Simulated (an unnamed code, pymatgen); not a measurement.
# What cell gives these lines?

A single-phase powder gives the lines below with X-rays of λ = 0.1173 Å. It contains In, Ga, Co and Ti.

Simulated with pymatgen: kinematic powder X-ray diffraction, neutral independent atoms without anomalous dispersion, Lorentz-polarisation factor of an unpolarised beam without monochromator; isotropic B of 1.16 Å² (In), 1.35 Å² (Ga), 1.19 Å² (Co) and 1.43 Å² (Ti). Listed are the 25 strongest lines between 1° and 6°.

| 2θ (°) | d (Å) | I |
| --- | --- | --- |
| 1.792 | 3.7511 | 7.5 |
| 1.910 | 3.5183 | 10.8 |
| 2.144 | 3.1350 | 25.2 |
| 2.347 | 2.8637 | 14.6 |
| 2.866 | 2.3455 | 9.9 |
| 2.872 | 2.3406 | 100.0 |
| 3.032 | 2.2168 | 51.0 |
| 3.242 | 2.0733 | 1.6 |
| 3.522 | 1.9084 | 2.4 |
| 3.579 | 1.8781 | 9.8 |
| 3.584 | 1.8755 | 7.9 |
| 3.821 | 1.7592 | 5.7 |
| 4.172 | 1.6111 | 12.2 |
| 4.289 | 1.5675 | 16.7 |
| 4.695 | 1.4318 | 3.3 |
| 4.777 | 1.4073 | 2.0 |
| 4.795 | 1.4020 | 4.7 |
| 4.879 | 1.3780 | 9.5 |
| 4.889 | 1.3750 | 2.9 |
| 5.159 | 1.3033 | 5.7 |
| 5.162 | 1.3024 | 28.3 |
| 5.237 | 1.2839 | 9.6 |
| 5.587 | 1.2034 | 4.1 |
| 5.659 | 1.1881 | 4.3 |
| 5.745 | 1.1703 | 5.0 |

**Task.** Index the lines, give the cell and say what the absences tell of the space group.

The lines index on tetragonal axes, where 1/d² = (h² + k²)/a² + l²/c². Least squares over the listed lines gives 1/a² = 0.050873 and 1/c² = 0.020197 Å⁻².

| 2θ (°) | 1/d² obs | hkl | 1/d² calc |
| --- | --- | --- | --- |
| 1.792 | 0.07109 | 101 | 0.07107 |
| 1.910 | 0.08076 | 002 | 0.08079 |
| 2.144 | 0.10176 | 110 | 0.10175 |
| 2.347 | 0.12193 | 111 | 0.12194 |
| 2.866 | 0.18181 | 003 | 0.18177 |
| 2.872 | 0.18257 | 112 | 0.18253 |
| 3.032 | 0.20348 | 200 | 0.20349 |
| 3.242 | 0.23263 | 103 | 0.23265 |
| 3.522 | 0.27454 | 211 | 0.27456 |
| 3.579 | 0.28349 | 113 | 0.28352 |
| 3.584 | 0.28428 | 202 | 0.28428 |
| 3.821 | 0.32311 | 004 | 0.32315 |
| 4.172 | 0.38517 | 203 | 0.38527 |
| 4.289 | 0.40707 | 220 | 0.40698 |
| 4.695 | 0.48774 | 222 | 0.48777 |
| 4.777 | 0.50491 | 005 | 0.50493 |
| 4.795 | 0.50872 | 310 | 0.50873 |
| 4.879 | 0.52669 | 204 | 0.52664 |
| 4.889 | 0.52885 | 311 | 0.52893 |
| 5.159 | 0.58884 | 223 | 0.58876 |
| 5.162 | 0.58952 | 312 | 0.58952 |
| 5.237 | 0.60677 | 115 | 0.60667 |
| 5.587 | 0.69051 | 313 | 0.69050 |
| 5.659 | 0.70841 | 205 | 0.70842 |
| 5.745 | 0.73009 | 224 | 0.73014 |

Cell: a = 4.434 Å, c = 7.036 Å; volume 138.3 Å³.

In the true structure no condition holds for general hkl: the lattice is primitive. The space group sets no further condition on zones or rows. Absences alone leave P4, P-4, P4/m, P422, P4mm, P-42m, P-4m2 and P4/mmm; intensities must choose among them. The listed lines don't settle it: they also obey conditions that the true group lacks (for one, hk0: h+k=2n), since the lines that break them are weak, overlapped or out of range. Groups such as P4/n, P4/nmm, P42_12 and P-42_1m, each with conditions of its own, can't be excluded from this list.

The lines alone don't give the cell's content. In the model, 1 formula unit of TiIn4GaCo fills the cell, 19.8 Å³ a site, density 7.63 g/cm³.

Structure used (TiIn4GaCo, P4/mmm (no. 123)):

```
site  atom    x    y       z
  4i    In  1/2    0  0.7108
  1c    Ga  1/2  1/2       0
  1b    Co    0    0     1/2
  1a    Ti    0    0       0
```

A made-up structure: cell and coordinates come from a PBE relaxation of a made-up starting structure.

Wall times of the underlying runs (TiIn4GaCo), all on 4 threads of Intel Xeon Platinum 8259CL at 2.50GHz (Skylake/Cascade Lake), shared host:

| program | run | level | atoms | k-mesh | cutoff | wall time |
| --- | --- | --- | --- | --- | --- | --- |
| pymatgen | X-ray powder pattern | – | – | – | – | 2.2 s |
| unnamed code | cell relaxation | PBE, spin-polarised | 7 | 6×6×4 | 420 eV | 1.9 min |

[Logs are printed without paths, hosts, clocks, repeated set-up lines and the standing remarks that a program may print on its own settings, such as how far it seeks lower states.]

[A formula made up here can match a known compound.]
